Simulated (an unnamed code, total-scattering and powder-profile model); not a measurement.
**SrIn2Sb2: G(r) from the structure**

Space group P-3m1 (no. 164), a = 5.3458 Å, c = 6.5648 Å.

```csv
site,atom,x,y,z
2d,Sb,2/3,1/3,0.2425
2d,In,2/3,1/3,0.6933
1a,Sr,0,0,0
```

A made-up structure: cell and coordinates come from a PBE relaxation of a made-up starting structure.

G(r) = 4πr[ρ(r) − ρ₀] is calculated in real space: each pair gives a Gaussian of variance (Ui + Uj)(1 − δ₂/r² + Qbroad²r²) and weight bi bj/⟨b⟩², damped by exp(−(Qdamp r)²/2) and cut at Qmax. Settings: X-ray weights (bi = Z), Uiso Sb 0.003, In 0.0029, Sr 0.0031 Å², Qmax 25 Å⁻¹, Qdamp 0.02 Å⁻¹, Qbroad 0.01 Å⁻¹, δ₂ 4 Å², r up to 12.0 Å.

Q: Where are the maxima of G(r), and which pairs make the first ones?

| maximum (Å) | G (Å⁻²) | heaviest pairs near it |
| --- | --- | --- |
| 3.10 | 3.9 | Sb–In 2.960 to 3.115 Å, 4 per Sb on average |
| 3.65 | 2.4 | In–Sr 3.685 Å, 3 per In on average; Sb–In 3.605 Å, 1 per Sb on average |
| 4.00 | 0.4 | In–In 3.996 Å, 3 per In on average |

Weights bi bj/⟨b⟩² an atom pair: Sb–Sb 1.15, Sb–In 1.10, Sb–Sr 0.86, In–In 1.06, In–Sr 0.82, Sr–Sr 0.64.

Maxima of clear prominence from the shortest distance on, r in Å (G in Å⁻²): 3.10 (3.9), 3.65 (2.4), 4.00 (0.4), 4.51 (0.6), 5.05 (-0.5), 5.36 (4.1), 5.85 (-0.3), 6.13 (3.9), 6.46 (4.8), 6.92 (0.3), 7.65 (0.1), 8.45 (7.3), 8.75 (1.8), 9.28 (2.5), 9.64 (0.4), 10.22 (0.7), 10.73 (1.1), 11.32 (6.3), 11.88 (-1.0).

| r (Å) | G (Å⁻²) |
| --- | --- |
| 1.00 | -0.40 |
| 1.20 | -0.54 |
| 1.40 | -0.57 |
| 1.60 | -0.55 |
| 1.80 | -0.62 |
| 2.00 | -0.81 |
| 2.20 | -0.96 |
| 2.40 | -0.95 |
| 2.60 | -0.85 |
| 2.80 | -0.83 |
| 3.00 | 1.67 |
| 3.20 | 1.26 |
| 3.40 | 0.90 |
| 3.60 | 2.25 |
| 3.80 | -0.54 |
| 4.00 | 0.39 |
| 4.20 | -1.77 |
| 4.40 | -0.36 |
| 4.60 | -0.23 |
| 4.80 | -1.72 |
| 5.00 | -0.85 |
| 5.20 | -0.77 |
| 5.40 | 3.53 |
| 5.60 | -1.32 |
| 5.80 | -0.73 |
| 6.00 | -0.41 |
| 6.20 | 2.30 |
| 6.40 | 3.67 |
| 6.60 | 0.68 |
| 6.80 | -0.88 |
| 7.00 | -0.38 |
| 7.20 | -2.57 |
| 7.40 | -1.99 |
| 7.60 | -0.42 |
| 7.80 | -2.19 |
| 8.00 | -1.99 |
| 8.20 | 0.95 |
| 8.40 | 6.05 |
| 8.60 | 0.73 |
| 8.80 | 1.17 |
| 9.00 | -2.06 |
| 9.20 | 1.28 |
| 9.40 | 0.22 |
| 9.60 | 0.17 |
| 9.80 | -1.48 |
| 10.00 | -1.86 |
| 10.20 | 0.51 |
| 10.40 | -3.11 |
| 10.60 | -1.24 |
| 10.80 | 0.04 |
| 11.00 | 0.63 |
| 11.20 | 3.22 |
| 11.40 | 5.08 |
| 11.60 | 1.31 |
| 11.80 | -1.61 |
| 12.00 | -1.99 |

Partial contributions at the maxima (each with its share of the baseline):

```csv
r (Å),Sb-Sb,Sb-In,Sb-Sr,In-In,In-Sr,Sr-Sr
3.10,-0.2,4.6,-0.1,-0.2,-0.1,0.0
3.65,-0.3,0.7,-0.3,-0.2,2.5,0.0
4.00,-0.3,-0.6,-0.2,1.5,-0.1,0.0
4.50,1.9,-0.7,-0.2,-0.2,-0.2,0.0
5.05,-0.3,-0.7,-0.2,1.0,-0.3,0.0
5.35,2.2,-0.6,-0.3,2.1,0.0,0.7
5.85,-0.5,-0.7,1.5,-0.4,-0.2,-0.1
6.15,-0.4,5.2,-0.3,-0.4,-0.3,-0.1
6.45,-0.1,3.3,0.8,-0.2,1.0,0.0
6.90,0.7,0.9,-0.3,-0.4,-0.4,-0.1
7.65,-0.5,0.7,-0.4,-0.5,0.8,-0.1
8.45,2.6,-1.1,0.3,3.1,1.6,0.8
```

The run (unnamed code, cell relaxation, PBE, SrIn2Sb2, 5 atoms, k-mesh 6×6×3, cutoff 420 eV) took 23 s on 4 threads of Intel Xeon Platinum 8488C (Sapphire Rapids), shared host.

[Logs are printed without paths, hosts, clocks, repeated set-up lines and the standing remarks that a program may print on its own settings, such as how far it seeks lower states.]

[A formula made up here can match a known compound.]
